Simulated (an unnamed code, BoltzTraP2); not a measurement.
# BeAs2C (invented, chalcopyrite type): deformation potentials from strained cells

Aim: how do the band edges of BeAs2C (invented, chalcopyrite type) move and split under small strains? The cell was relaxed beforehand at this level; its volume lies 2.3 % over that of the starting entry.

Method: DFT PBEsol, scalar-relativistic, plane waves, PAW, in the unnamed code.

## (1) Starting point

It takes space group I-42d (No. 122, tetragonal). The conventional cell has a = 4.897 Å, b = 4.897 Å, c = 9.456 Å, α = 90.00°, β = 90.00°, γ = 90.00°. Nearest to Be lie 4 As at 2.18 Å. Nearest to C lie 4 As at 2.02 Å. Nearest to As lie 2 C at 2.02 Å and 2 Be at 2.18 Å. Farther neighbours are not listed.

## (2) Tighter thresholds

The runs that follow take small differences, which need a base closer to rest than an ordinary relaxation gives.

The input, input.yaml:

```yaml
crystal:
  lattice:
    - [-2.4483902362, 2.4483902362, 4.7281816171]
    - [2.4483902362, -2.4483902362, 4.7281816171]
    - [2.4483902362, 2.4483902362, -4.7281816171]
  atoms:
    - { symbol: Be, position: [0.0, 0.0, 0.0] }
    - { symbol: Be, position: [0.75, 0.25, 0.5] }
    - { symbol: C, position: [0.5, 0.5, 0.0] }
    - { symbol: C, position: [0.25, 0.75, 0.5] }
    - { symbol: As, position: [0.375, 0.847062013, -0.027937987] }
    - { symbol: As, position: [0.875, 0.402937987, 0.027937987] }
    - { symbol: As, position: [0.152937987, 0.125, 0.527937987] }
    - { symbol: As, position: [0.597062013, 0.625, 0.472062013] }
kpoints:
  mp_grid: { grid: [8, 8, 8] }
hamiltonian:
  xc: pbesol
scf:
  occupations: { method: fixed }
output:
  forces: true
  stress: true
  eigenvalues: true
relax:
  adjacent_minimum: "off"
  f_tol: 0.001
  max_steps: 60
  cell: { stress_tol: 0.01 }
```

Command:

```
dft run input.yaml --threads 4 --pin off --max-ram 9216MiB --backend cpu --events-out ev --progress --plain --runs-dir out
```

Numbers of over 12 decimals in the logs are rounded to 6 here.

The log of the run:

```text
Engine: dft, x86_64-unknown-linux-gnu
Pseudopotentials: kind: paw
Pseudopotential: Be, paw, valence charge 2, recommended cutoff 420 eV (normal), Be.paw
Pseudopotential: C, paw, valence charge 4, recommended cutoff 420 eV (normal), C.paw
Pseudopotential: As, paw, valence charge 15, recommended cutoff 420 eV (normal), As.paw
Functional definition: PBEsol
  exchange = pbesol_x
[...]
- [2.448265, 2.448265, -4.728460]
  atoms:
    - { symbol: Be, position: [0, 0, 0] }
    - { symbol: Be, position: [0.75, 0.25, 0.5] }
    - { symbol: C, position: [0.5, 0.5, 0] }
    - { symbol: C, position: [0.25, 0.75, 0.5] }
    - { symbol: As, position: [0.375000, 0.847117, -0.027883] }
    - { symbol: As, position: [0.875000, 0.402883, 0.027883] }
    - { symbol: As, position: [0.152883, 0.125000, 0.527883] }
    - { symbol: As, position: [0.597117, 0.625, 0.472117] }
[key lines of the parts left out:]
SCF converged after 4 iterations
Free energy (F): -19923.464181 eV
Fermi energy:    10.089534 eV
P = ⅓ Tr σ = -0.0000 GPa (-0.000 kbar)
```

It took 24 s on 4 threads of Intel Xeon Platinum 8259CL at 2.50GHz (Skylake/Cascade Lake), shared host; peak memory 0.65 GiB.

Little changed from the start: no atom moved by 0.005 Å and no cell edge by 0.1 %.

Numbers from this step:

| Property | Result |
| --- | --- |
| free energy | -19923.4642 eV |
| pressure | -1.47e-5 GPa |
| energy per atom | -2490.4330 eV |
| volume per atom | 14.17 Å³ |
| VBM k | 0, 0, 0 |
| CBM k | -0.5, -0.5, -0.5 |
| gap on the ground-state mesh | 0.9698 eV |
| direct gap on the ground-state mesh | 1.138 eV |

## (3) Effective masses

The curvature is taken from levels at small steps around each extremum, in 13 directions and at two step lengths.

The input, input.yaml:

```yaml
crystal:
  lattice:
    - [-2.4482652861, 2.4482652861, 4.7284604227]
    - [2.4482652861, -2.4482652861, 4.7284604227]
    - [2.4482652861, 2.4482652861, -4.7284604227]
  atoms:
    - { symbol: Be, position: [0.0, 0.0, 0.0] }
    - { symbol: Be, position: [0.75, 0.25, 0.5] }
    - { symbol: C, position: [0.5, 0.5, 0.0] }
    - { symbol: C, position: [0.25, 0.75, 0.5] }
    - { symbol: As, position: [0.375, 0.8471171974, -0.0278828026] }
    - { symbol: As, position: [0.875, 0.4028828026, 0.0278828026] }
    - { symbol: As, position: [0.1528828026, 0.125, 0.5278828026] }
    - { symbol: As, position: [0.5971171974, 0.625, 0.4721171974] }
kpoints:
  mp_grid: { grid: [8, 8, 8] }
hamiltonian:
  xc: pbesol
scf:
  occupations: { method: gaussian, width: 0.01 }
  n_extra_bands: 14
output:
  eigenvalues: true
  eigenstates:
    kpoints:
      - [-0.5, -0.5, -0.5]
      - [-0.503117228, -0.496882772, -0.496882772]
      - [-0.496882772, -0.503117228, -0.496882772]
      - [-0.493979537, -0.493979537, -0.506020463]
      - [-0.5, -0.5, -0.495591574]
      - [-0.504408426, -0.495591574, -0.5]
      - [-0.497947103, -0.493538677, -0.502052897]
      - [-0.506461323, -0.502052897, -0.493538677]
      [... 204 more points cut here ...]
checkpoint:
  read: start.run
  write: ck
  compress: false
  write_wavefunctions: false
  write_every: 100000
```

The log of the run:

```text
Warning: checkpoint.read: basis.xc_grid differs: saved 2, current 1 (points along each axis for each point of the dense box; where the key is left out runs that use forces, runs that use the stress, dielectric runs by a finite field, finite-displacement phonons, runs of phonons.displacement_patterns under a GGA or a meta-GGA, phonons by method: dfpt, dielectric runs by the response, runs on support functions, runs on [...]
[...]
--- Band table (eV; the first three rows and the last of 59) ---
  k-point 0: bands = [... 32 lower, 6.8467, 10.0088, 10.0088, 10.0895, 11.2278, 11.9720, 12.8605, 13.2000, ... 10 higher]
  k-point 1: bands = [... 32 lower, 7.0359, 9.0271, 9.5743, 9.9260, 11.5764, 12.7494, 13.0098, 13.3246, ... 10 higher]
  k-point 2: bands = [... 32 lower, 7.2066, 8.0363, 8.6859, 9.7275, 11.9124, 12.8840, 13.5046, 13.6743, ... 10 higher]
  k-point 58: bands = [... 32 lower, 7.3695, 7.3695, 8.6721, 8.6721, 11.0593, 11.0593, 11.9508, 11.9508, ... 10 higher]
[key lines of the parts left out:]
SCF converged after 7 iterations
Free energy (F): -19923.464141 eV
Fermi energy:    10.574407 eV
```

The job ended after 26 s (4 threads; peak memory 0.91 GiB).

Numbers from this step:

- free energy: -19923.4641 eV
- gap: 0.9698 eV
- least direct gap at the extrema: 1.138 eV

Principal masses from central differences at 0.008 and 0.03 1/Å; none where several bands meet, where no mass tensor could be fitted or where the gap at the point is too small for a parabola; none for the valence maximum, since another band lies close below it and the curvature changes within a few kT or between the two step lengths. Band extrema:

```
      band  point    k1    k2    k3  valleys in the zone  degeneracy  E - E_VBM (eV)  direct gap there (eV)  m1 (m_e)  m2 (m_e)  m3 (m_e)  DOS mass of one valley (m_e)  conductivity mass (m_e)  non-parabolicity (1/eV)
conduction      M  -0.5  -0.5  -0.5                    1           2          0.9698                  2.387         -         -         -                             -                        -                        -
conduction      Γ     0     0     0                    1           1           1.138                  1.138     0.284     0.284      0.88                         0.414                    0.367                        -
conduction      X     0     0  -0.5                    2           2           1.649                   2.42         -         -         -                             -                        -                        -
   valence      Γ     0     0     0                    1           1               0                  1.138         -         -         -                             -                        -                        -
```

The refined gap is 0.970 eV, within a few meV of the value on the ground-state mesh.

## (4) Strained cell: uniform, +0.5 %

Uniform scaling of the cell gives the volume potentials and the stiffness against it.

The cell differs from the one that the last finished run ended in (a 5.861 → 5.890 Å, b 5.861 → 5.890 Å, c 5.861 → 5.890 Å).

The input, input.yaml:

```yaml
crystal:
  lattice:
    - [-2.4605066125, 2.4605066125, 4.7521027248]
    - [2.4605066125, -2.4605066125, 4.7521027248]
    - [2.4605066125, 2.4605066125, -4.7521027248]
  atoms:
    - { symbol: Be, position: [0.0, 0.0, 0.0] }
    - { symbol: Be, position: [0.75, 0.25, 0.5] }
    - { symbol: C, position: [0.5, 0.5, 0.0] }
    - { symbol: C, position: [0.25, 0.75, 0.5] }
    - { symbol: As, position: [0.375, 0.8471171974, -0.0278828026] }
    - { symbol: As, position: [0.875, 0.4028828026, 0.0278828026] }
    - { symbol: As, position: [0.1528828026, 0.125, 0.5278828026] }
    - { symbol: As, position: [0.5971171974, 0.625, 0.4721171974] }
kpoints:
  mp_grid: { grid: [6, 6, 6] }
hamiltonian:
  xc: pbesol
scf:
  occupations: { method: gaussian, width: 0.01 }
  n_extra_bands: 10
output:
  forces: true
  stress: true
  eigenvalues: true
  eigenstates:
    kpoints:
      - [0.5, 0.5, 0.5]
      - [0.0, 0.0, 0.0]
      - [0.5, 0.5, 0.0]
      - [0.0, 0.0, 0.5]
      - [0.0, 0.0, 0.0]
  write_potential: true
  volumetric_format: npy
relax:
  adjacent_minimum: "off"
  f_tol: 0.002
  max_steps: 30
```

The log of the run:

```text
[...]
atoms:
    - { symbol: Be, position: [0, 0, 0] }
    - { symbol: Be, position: [0.75, 0.250000, 0.500000] }
    - { symbol: C, position: [0.5, 0.5, 0] }
    - { symbol: C, position: [0.250000, 0.75, 0.500000] }
    - { symbol: As, position: [0.375000, 0.846603, -0.028397] }
    - { symbol: As, position: [0.875, 0.403397, 0.028397] }
    - { symbol: As, position: [0.153397, 0.125000, 0.528397] }
    - { symbol: As, position: [0.596603, 0.625, 0.471603] }
[key lines of the parts left out:]
SCF converged after 5 iterations
Free energy (F): -19923.454853 eV
Fermi energy:    10.363155 eV
P = ⅓ Tr σ = -1.6541 GPa (-16.541 kbar)
```

The job ended after 12 s (4 threads; peak memory 0.57 GiB; 44 s of CPU time).

No atom moved by 0.005 Å in the relaxation.

From the run's Fermi level; bands 1 to 36 are filled. Levels at the listed points:

| k1 | k2 | k3 | band 34 (eV) | band 35 (eV) | band 36 (eV) | band 37 (eV) | band 38 (eV) | band 39 (eV) |
| --- | --- | --- | --- | --- | --- | --- | --- | --- |
| 0.5 | 0.5 | 0.5 | -3.201 | -1.879 | -1.879 | 0.4899 | 0.4899 | 1.37 |
| 0 | 0 | 0 | -0.5737 | -0.5737 | -0.4899 | 0.6546 | 1.396 | 2.156 |
| 0.5 | 0.5 | 0 | -2.029 | -1.254 | -1.254 | 1.106 | 1.106 | 3.46 |
| 0 | 0 | 0.5 | -2.029 | -1.254 | -1.254 | 1.106 | 1.106 | 3.46 |
| 0 | 0 | 0 | -0.5737 | -0.5737 | -0.4899 | 0.6546 | 1.396 | 2.156 |

The pressure is -1.65 GPa.

## (5) Strained cell: uniform, -0.5 %

The same strain reversed: the difference of the two runs gives the linear term.

The cell differs from the one that the last finished run ended in (a 5.890 → 5.831 Å, b 5.890 → 5.831 Å, c 5.890 → 5.831 Å).

Changes to input.yaml since step 4:

```diff
@@ -2,5 +2,5 @@
   lattice:
-    - [-2.4605066125, 2.4605066125, 4.7521027248]
-    - [2.4605066125, -2.4605066125, 4.7521027248]
-    - [2.4605066125, 2.4605066125, -4.7521027248]
+    - [-2.4360239596, 2.4360239596, 4.7048181205]
+    - [2.4360239596, -2.4360239596, 4.7048181205]
+    - [2.4360239596, 2.4360239596, -4.7048181205]
   atoms:
```

The log of the run:

```text
[...]
Crystal: 8 atoms, lattice volume = 111.678 Å³
Basis set: ecut = 420 eV, 2163 PW (Γ), exchange–correlation on 80×80×80 points (8 copies of the dense FFT grid, shifted against one another)
Bands: 46, of which v1, the nominal top of the filled ones, is band 36 counted from 1 (35 counted from 0)
Symmetry: 8 space group operations
[...]
atoms:
    - { symbol: Be, position: [0, 0, 0] }
    - { symbol: Be, position: [0.75, 0.25, 0.5] }
    - { symbol: C, position: [0.5, 0.5, 0] }
    - { symbol: C, position: [0.25, 0.75, 0.5] }
    - { symbol: As, position: [0.375, 0.847630, -0.027370] }
    - { symbol: As, position: [0.875000, 0.402370, 0.027370] }
    - { symbol: As, position: [0.152370, 0.125000, 0.527370] }
    - { symbol: As, position: [0.597630, 0.625, 0.472630] }
[key lines of the parts left out:]
SCF converged after 5 iterations
Free energy (F): -19923.454583 eV
Fermi energy:    10.789550 eV
P = ⅓ Tr σ = 1.7667 GPa (17.667 kbar)
```

Wall time 11 s (4 threads); peak memory 0.56 GiB; 42 s of CPU time.

No atom moved by 0.005 Å in the relaxation.

From the run's Fermi level; bands 1 to 36 are filled. Levels at the listed points:

```
 k1   k2   k3  band 34 (eV)  band 35 (eV)  band 36 (eV)  band 37 (eV)  band 38 (eV)  band 39 (eV)
0.5  0.5  0.5        -3.208        -1.925        -1.925        0.4797        0.4797         1.383
  0    0    0        -0.557        -0.557       -0.4797        0.6522         1.399         2.418
0.5  0.5    0        -2.059        -1.256        -1.256         1.224         1.224         3.594
  0    0  0.5        -2.059        -1.256        -1.256         1.224         1.224         3.594
  0    0    0        -0.557        -0.557       -0.4797        0.6522         1.399         2.418
```

The pressure is 1.77 GPa.

## (6) Strained cell: along x, +0.5 %

A stretch along x gives the potentials and stresses for that axis.

The cell differs from the one that the last finished run ended in (a 5.831 → 5.866 Å, b 5.831 → 5.866 Å, c 5.831 → 5.866 Å, α 130.6 → 130.4°).

Changes to input.yaml since step 5:

```diff
@@ -2,5 +2,5 @@
   lattice:
-    - [-2.4360239596, 2.4360239596, 4.7048181205]
-    - [2.4360239596, -2.4360239596, 4.7048181205]
-    - [2.4360239596, 2.4360239596, -4.7048181205]
+    - [-2.4605066125, 2.4482652861, 4.7284604227]
+    - [2.4605066125, -2.4482652861, 4.7284604227]
+    - [2.4605066125, 2.4482652861, -4.7284604227]
   atoms:
```

The log of the run:

```text
[...]
Crystal: 8 atoms, lattice volume = 113.936 Å³
Basis set: ecut = 420 eV, 2227 PW (Γ), exchange–correlation on 80×80×80 points (8 copies of the dense FFT grid, shifted against one another)
Bands: 46, of which v1, the nominal top of the filled ones, is band 36 counted from 1 (35 counted from 0)
Symmetry: 4 space group operations
[...]
atoms:
    - { symbol: Be, position: [0.000180297, 0.000180297, 0] }
    - { symbol: Be, position: [0.749820, 0.249820, 0.500000] }
    - { symbol: C, position: [0.499999, 0.499999, 0] }
    - { symbol: C, position: [0.250001, 0.750001, 0.5] }
    - { symbol: As, position: [0.375000, 0.846557, -0.028443] }
    - { symbol: As, position: [0.875000, 0.403443, 0.028443] }
    - { symbol: As, position: [0.152857, 0.125000, 0.527857] }
    - { symbol: As, position: [0.597143, 0.625000, 0.472143] }
[key lines of the parts left out:]
SCF converged after 3 iterations
Free energy (F): -19923.461994 eV
Fermi energy:    10.507486 eV
P = ⅓ Tr σ = -0.5584 GPa (-5.584 kbar)
```

The job ended after 19 s (4 threads; peak memory 0.59 GiB).

No atom moved by 0.005 Å in the relaxation.

From the run's Fermi level; bands 1 to 36 are filled. Levels at the listed points:

```csv
k1,k2,k3,band 34 (eV),band 35 (eV),band 36 (eV),band 37 (eV),band 38 (eV),band 39 (eV)
0.5,0.5,0.5,-3.193,-1.917,-1.885,0.4777,0.4861,1.354
0,0,0,-0.6042,-0.5535,-0.4777,0.6342,1.38,2.251
0.5,0.5,0,-2.047,-1.262,-1.251,1.137,1.144,3.483
0,0,0.5,-2.047,-1.262,-1.251,1.137,1.144,3.483
0,0,0,-0.6042,-0.5535,-0.4777,0.6342,1.38,2.251
```

## (7) Strained cell: along x, -0.5 %

The same strain reversed: the difference of the two runs gives the linear term.

The cell differs from the one that the last finished run ended in (α 130.4 → 130.8°, γ 72.6 → 72.3°; other edges change by under 0.2 %).

Changes to input.yaml since step 6:

```diff
@@ -2,5 +2,5 @@
   lattice:
-    - [-2.4605066125, 2.4482652861, 4.7284604227]
-    - [2.4605066125, -2.4482652861, 4.7284604227]
-    - [2.4605066125, 2.4482652861, -4.7284604227]
+    - [-2.4360239596, 2.4482652861, 4.7284604227]
+    - [2.4360239596, -2.4482652861, 4.7284604227]
+    - [2.4360239596, 2.4482652861, -4.7284604227]
   atoms:
```

The log of the run:

```text
[...]
Crystal: 8 atoms, lattice volume = 112.803 Å³
Basis set: ecut = 420 eV, 2179 PW (Γ), exchange–correlation on 80×80×80 points (8 copies of the dense FFT grid, shifted against one another)
Bands: 46, of which v1, the nominal top of the filled ones, is band 36 counted from 1 (35 counted from 0)
Symmetry: 4 space group operations
[...]
atoms:
    - { symbol: Be, position: [-0.000180123, -0.000180123, 0] }
    - { symbol: Be, position: [0.750180, 0.250180, 0.5] }
    - { symbol: C, position: [0.500003, 0.500003, 0] }
    - { symbol: C, position: [0.249997, 0.749997, 0.5] }
    - { symbol: As, position: [0.375, 0.847670, -0.027330] }
    - { symbol: As, position: [0.875, 0.402330, 0.027330] }
    - { symbol: As, position: [0.152913, 0.125000, 0.527913] }
    - { symbol: As, position: [0.597087, 0.625, 0.472087] }
[key lines of the parts left out:]
SCF converged after 3 iterations
Free energy (F): -19923.462001 eV
Fermi energy:    10.637803 eV
P = ⅓ Tr σ = 0.5718 GPa (5.718 kbar)
```

Run time: 19 s. Hardware: 4 threads; peak memory 0.6 GiB; 72 s of CPU time.

No atom moved by 0.005 Å in the relaxation.

From the run's Fermi level; bands 1 to 36 are filled. Levels at the listed points:

```
 k1   k2   k3  band 34 (eV)  band 35 (eV)  band 36 (eV)  band 37 (eV)  band 38 (eV)  band 39 (eV)
0.5  0.5  0.5          -3.2        -1.914        -1.883        0.4876        0.4968         1.353
  0    0    0       -0.5733       -0.5224       -0.4876        0.6772         1.419         2.325
0.5  0.5    0        -2.028        -1.255        -1.244         1.188         1.196         3.556
  0    0  0.5        -2.028        -1.255        -1.244         1.188         1.196         3.556
  0    0    0       -0.5733       -0.5224       -0.4876        0.6772         1.419         2.325
```

## (8) Strained cell: along z, +0.5 %

A stretch along z gives the potentials and stresses for that axis.

The cell differs from the one that the last finished run ended in (a 5.855 → 5.880 Å, b 5.855 → 5.880 Å, c 5.855 → 5.880 Å, β 130.6 → 130.8°).

Changes to input.yaml since step 7:

```diff
@@ -2,5 +2,5 @@
   lattice:
-    - [-2.4360239596, 2.4482652861, 4.7284604227]
-    - [2.4360239596, -2.4482652861, 4.7284604227]
-    - [2.4360239596, 2.4482652861, -4.7284604227]
+    - [-2.4482652861, 2.4482652861, 4.7521027248]
+    - [2.4482652861, -2.4482652861, 4.7521027248]
+    - [2.4482652861, 2.4482652861, -4.7521027248]
   atoms:
```

The log of the run:

```text
[...]
Crystal: 8 atoms, lattice volume = 113.936 Å³
Basis set: ecut = 420 eV, 2195 PW (Γ), exchange–correlation on 80×80×80 points (8 copies of the dense FFT grid, shifted against one another)
Bands: 46, of which v1, the nominal top of the filled ones, is band 36 counted from 1 (35 counted from 0)
Symmetry: 8 space group operations
[...]
atoms:
    - { symbol: Be, position: [0.0, 0.0, 0.0] }
    - { symbol: Be, position: [0.75, 0.25, 0.5] }
    - { symbol: C, position: [0.5, 0.5, 0.0] }
    - { symbol: C, position: [0.25, 0.75, 0.5] }
    - { symbol: As, position: [0.375000, 0.847117, -0.027883] }
    - { symbol: As, position: [0.875, 0.4028828026, 0.027883] }
    - { symbol: As, position: [0.152883, 0.125000, 0.5278828026] }
    - { symbol: As, position: [0.5971171974, 0.625, 0.4721171974] }
[key lines of the parts left out:]
SCF converged after 2 iterations
Free energy (F): -19923.461931 eV
Fermi energy:    10.491990 eV
P = ⅓ Tr σ = -0.5718 GPa (-5.718 kbar)
```

The job ended after 7 s (4 threads; peak memory 0.56 GiB).

From the run's Fermi level; bands 1 to 36 are filled. Levels at the listed points:

```
 k1   k2   k3  band 34 (eV)  band 35 (eV)  band 36 (eV)  band 37 (eV)  band 38 (eV)  band 39 (eV)
0.5  0.5  0.5        -3.208        -1.876        -1.876           0.5           0.5         1.369
  0    0    0       -0.5429       -0.5429          -0.5        0.6972         1.435         2.229
0.5  0.5    0         -2.01        -1.247        -1.247         1.156         1.156         3.533
  0    0  0.5         -2.01        -1.247        -1.247         1.156         1.156         3.533
  0    0    0       -0.5429       -0.5429          -0.5        0.6972         1.435         2.229
```

[end of part 1 of 2]

[Launcher and loader lines and one remark on files are left out of these logs.]

[Logs are printed without paths, hosts, clocks, repeated set-up lines and the standing remarks that a program may print on its own settings, such as how far it seeks lower states.]

[Hosts, paths, dates, database ids (printed as entryN), source tags and the programs' standing remarks are cut or masked in the printed files.]
